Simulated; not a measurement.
# Current across vacuum gaps: Pb(100) / 4.75 Å vacuum / Pb(100) and others, part 2 of 2

Aim: how fast does the conductance fall with the vacuum gap, starting from Pb(100) / 4.75 Å vacuum / Pb(100)?

unnamed code; plane-wave DFT, LDA, PAW files; density and current solved under bias between two reservoirs (Landauer), atoms on ideal sites; PAW set soft_1.

So far, I/V at the lowest positive bias, per cell (G₀): step 2 (gap of 4.75 Å) 0.256.

**3. Gap of 6.5 Å, plane to plane**

The electrodes are moved to 6.5 Å; the physical settings stay.

The cell differs from the one that the last finished run ended in (c 63.307 → 65.057 Å).

The input, input.yaml:

```yaml
crystal:
  lattice:
    - [3.5007442523, 0.0, 0.0]
    - [0.0, 3.5007442523, 0.0]
    - [0.0, 0.0, 65.0572]
  atoms:
    - { symbol: Pb, position: [0.0, 0.0, 0.1075976218] }
    - { symbol: Pb, position: [0.5, 0.5, 0.1456472151] }
    - { symbol: Pb, position: [0.0, 0.0, 0.1836968083] }
    - { symbol: Pb, position: [0.5, 0.5, 0.2217464016] }
    - { symbol: Pb, position: [0.0, 0.0, 0.2597959949] }
    - { symbol: Pb, position: [0.5, 0.5, 0.2978455882] }
    - { symbol: Pb, position: [0.0, 0.0, 0.3358951815] }
    - { symbol: Pb, position: [0.5, 0.5, 0.3739447748] }
    - { symbol: Pb, position: [0.0, 0.0, 0.411994368] }
    - { symbol: Pb, position: [0.5, 0.5, 0.4500439613] }
    - { symbol: Pb, position: [0.5, 0.5, 0.5499560387] }
    - { symbol: Pb, position: [0.0, 0.0, 0.588005632] }
    - { symbol: Pb, position: [0.5, 0.5, 0.6260552252] }
    - { symbol: Pb, position: [0.0, 0.0, 0.6641048185] }
    - { symbol: Pb, position: [0.5, 0.5, 0.7021544118] }
    - { symbol: Pb, position: [0.0, 0.0, 0.7402040051] }
    - { symbol: Pb, position: [0.5, 0.5, 0.7782535984] }
    - { symbol: Pb, position: [0.0, 0.0, 0.8163031917] }
    - { symbol: Pb, position: [0.5, 0.5, 0.8543527849] }
    - { symbol: Pb, position: [0.0, 0.0, 0.8924023782] }
kpoints:
  mp_grid: { grid: [6, 6, 1] }
hamiltonian:
  xc: lda
  pseudopotentials: { kind: paw, paw: { folder: soft_1 }, xc_functional: pbe }
scf:
  occupations: { method: fermi_dirac, width: 0.1 }
  max_iter: 80
output:
  current_voltage:
    leads: [[4, 6], [14, 16]]
    bias: [0.6]
    kmesh: [12, 12]
    de: 0.036
    electrode_ends: [9, 10]
  write_potential: true
  write_density: true
  volumetric_format: npy
```

Started as:

```bash
> dft run input.yaml --threads 4 --pin off --max-ram 15360MiB --backend cpu --events-out ev --progress --plain --runs-dir out
```

Numbers of over 12 decimals in the logs are rounded to 6 here.

What it wrote:

```text
[...]
Crystal: 20 atoms, lattice volume = 797.290 Å³
Basis set: ecut = 420 eV, 15541 PW (Γ)
Bands: 168, of which v1, the nominal top of the filled ones, is band 140 counted from 1 (139 counted from 0)
Symmetry: 16 space group operations
[...]
k-points: 10 of 36
[...]
k-point 9: bands = [... 136 lower, 5.6556, 5.6556, 5.6566, 5.6566, 6.3163, 6.3163, 6.3178, 6.3178, ... 24 higher]
--- Current–voltage curve ---
[...]
electrodes : end at 29.28 and 35.78 Å
  density    : 213 bands, filled at a thermal energy of 1.000e-1 eV; current at 300 K
[...]
+0.6     6.5186e-7           5.9593e-7            6.5178e-7      1.9970e-10     +0.595           1.19e-2           49.5   10
  At 0 V the conductance is 1.1342e-6 S, 9.2549e12 S/m².
[key lines of the parts left out:]
SCF converged after 8 iterations
Free energy (F): -232080.717938 eV
Fermi energy:    7.325941 eV
```

The job ended after 8.6 min (4 threads of Arm Neoverse V1, shared host; peak memory 4.5 GiB).

Numbers from this step:

```
free energy                               : -232080.7179 eV
energy at zero smearing                   : -232080.4852 eV
Fermi energy                              : 7.326 eV
conductance at 0 V                        : 9.25e12 S/m²
conductance at 0 V per cell               : 0.01464 G₀
current at 0.6 V                          : 6.52e-7 A
voltage drop at 0.6 V                     : 0.5948 V
I/V at the lowest positive bias, per cell : 0.01402 G₀
```

Cell area 12.255 Å². Table of current through one cell, I by bias:

```
bias (V)  current through one cell, I (μA)
   0.000                                 0
   0.600                             0.652
```

I/V at 0.6 V is 0.01402 G0 per cell, against 0.2557 at 4.75 Å.

**4. The sweep at 3.25 Å, gap 3.25 A, plane to plane**

The gap changes to 3.25 Å.

The cell differs from the one that the last finished run ended in (c 65.057 → 61.807 Å).

input.yaml, the sections that differ from step 3:

```yaml
crystal:
  lattice:
    - [3.5007442523, 0.0, 0.0]
    - [0.0, 3.5007442523, 0.0]
    - [0.0, 0.0, 61.8072]
  atoms:
    - { symbol: Pb, position: [0.0, 0.0, 0.1132554136] }
    - { symbol: Pb, position: [0.5, 0.5, 0.1533057637] }
    - { symbol: Pb, position: [0.0, 0.0, 0.1933561139] }
    - { symbol: Pb, position: [0.5, 0.5, 0.233406464] }
    - { symbol: Pb, position: [0.0, 0.0, 0.2734568141] }
    - { symbol: Pb, position: [0.5, 0.5, 0.3135071642] }
    - { symbol: Pb, position: [0.0, 0.0, 0.3535575143] }
    - { symbol: Pb, position: [0.5, 0.5, 0.3936078645] }
    - { symbol: Pb, position: [0.0, 0.0, 0.4336582146] }
    - { symbol: Pb, position: [0.5, 0.5, 0.4737085647] }
    - { symbol: Pb, position: [0.5, 0.5, 0.5262914353] }
    - { symbol: Pb, position: [0.0, 0.0, 0.5663417854] }
    - { symbol: Pb, position: [0.5, 0.5, 0.6063921355] }
    - { symbol: Pb, position: [0.0, 0.0, 0.6464424857] }
    - { symbol: Pb, position: [0.5, 0.5, 0.6864928358] }
    - { symbol: Pb, position: [0.0, 0.0, 0.7265431859] }
    - { symbol: Pb, position: [0.5, 0.5, 0.766593536] }
    - { symbol: Pb, position: [0.0, 0.0, 0.8066438861] }
    - { symbol: Pb, position: [0.5, 0.5, 0.8466942363] }
    - { symbol: Pb, position: [0.0, 0.0, 0.8867445864] }
# kpoints, hamiltonian, scf, output: as in step 3
```

What it wrote:

```text
[...]
Crystal: 20 atoms, lattice volume = 757.460 Å³
Basis set: ecut = 420 eV, 14755 PW (Γ)
Bands: 168, of which v1, the nominal top of the filled ones, is band 140 counted from 1 (139 counted from 0)
Symmetry: 16 space group operations
[...]
k-points: 10 of 36
[...]
k-point 2: bands = [... 136 lower, 7.0963, 7.2946, 7.3371, 7.7699, 7.9959, 8.2878, 8.4058, 8.7855, ... 24 higher]
  k-point 9: bands = [... 136 lower, 6.1726, 6.1726, 6.3012, 6.3012, 6.8133, 6.8133, 6.9878, 6.9878, ... 24 higher]
--- Current–voltage curve ---
[...]
electrodes : end at 29.28 and 32.53 Å
  density    : 212 bands, filled at a thermal energy of 1.000e-1 eV; current at 300 K
[...]
At 0 V the conductance is 8.0926e-5 S, 6.6034e14 S/m².
[key lines of the parts left out:]
SCF converged after 8 iterations
Free energy (F): -232081.197175 eV
Fermi energy:    7.905622 eV
```

Wall time 8.6 min (4 threads); peak memory 4.3 GiB; 31 min of CPU time.

Numbers from this step:

| Quantity | Value |
| --- | --- |
| free energy | -232081.1972 eV |
| energy at zero smearing | -232080.9555 eV |
| Fermi energy | 7.906 eV |
| conductance at 0 V | 6.60e14 S/m² |
| conductance at 0 V per cell | 1.044 G₀ |
| current at 0.6 V | 4.64e-5 A |
| voltage drop at 0.6 V | 0.3373 V |
| I/V at the lowest positive bias, per cell | 0.9986 G₀ |

Cell area 12.255 Å². The current through one cell, I by bias:

```
bias (V)  current through one cell, I (μA)
   0.000                                 0
   0.600                              46.4
```

I/V at 0.6 V is 0.9986 G0 per cell, against 0.01402 at 6.5 Å.

By hand for the two widest gaps: β = ln(0.256/0.0140) / (6.5 − 4.75) Å = 1.66 Å⁻¹, and ħ²β²/8m = 0.9525 eV Å² × β² = 2.62 eV.

**5. All levels side by side**

Times are for 4 threads of Arm Neoverse V1, shared host. Results by setting:

```
no.  gap (A, plane to plane)  I/V at the lowest positive bias, per cell (G₀)  current at 0.6 V (A)     time  memory (GiB)
  1                     3.25                                          0.9986               4.64e-5  8.6 min           4.3
  2                     4.75                                          0.2557               1.19e-5  8.8 min           4.9
  3                      6.5                                         0.01402               6.52e-7  8.6 min           4.5
```

The runs together. The transmission per spin at 0 V, zone mean by energy, zero at the Fermi level:

```
energy (eV)   3.25   4.75     6.5
     -0.288   1.06  0.264  0.0130
     -0.252   1.05  0.264  0.0131
     -0.216   1.05  0.260  0.0131
     -0.180   1.03  0.256  0.0132
     -0.144  0.984  0.257  0.0136
     -0.108  0.984  0.257  0.0133
     -0.072   1.04  0.262  0.0137
     -0.036   1.05  0.267  0.0142
      0.000   1.05  0.274  0.0147
      0.036   1.05  0.278  0.0150
      0.072  0.991  0.292  0.0157
      0.108   1.00  0.296  0.0150
      0.144   1.05  0.309  0.0162
      0.180   1.05  0.318  0.0167
      0.216   1.05  0.329  0.0171
      0.252   1.06  0.343  0.0177
      0.288   1.06  0.355  0.0183
```

**6. What came out**

```json
{
  "I/V at 0.6 V, gap 3.25 Å": "0.9986 G0 per cell",
  "I/V at 0.6 V, gap 4.75 Å": "0.2557 G0 per cell",
  "I/V at 0.6 V, gap 6.5 Å": "0.01402 G0 per cell",
  "decay constant β over all gaps": "1.32 Å⁻¹",
  "decay constant β between the two widest gaps": "1.66 Å⁻¹",
  "apparent barrier ħ²β²/8m from the widest gaps": "2.62 eV"
}
```

Between the two widest gaps the current (at 0.6 V) falls by a factor of 5.3 per ångström (β = 1.7 Å⁻¹), an apparent barrier of 2.6 eV. The gaps are counted from plane to plane of nuclei. Over all gaps β is 1.3 Å⁻¹, lower, since the current saturates towards contact (1.00 G0 per cell at 3.25 Å). An apparent barrier under the work function is expected while the two surface potentials overlap. At 0.6 V the share of the bias that falls between the cuts in the two leads rises from 56 % at 3.25 Å to 99.1 % at 6.5 Å. On every other k-point the current at 4.75 Å differs by up to 13 % (at 0.6 V), so the mesh isn't converged. Spin-orbit coupling is left out, which matters for Pb.

[Logs are printed without paths, hosts, clocks, repeated set-up lines and the standing remarks that a program may print on its own settings, such as how far it seeks lower states.]

[Hosts, paths, dates, database ids (printed as entryN), source tags and the programs' standing remarks are cut or masked in the printed files.]
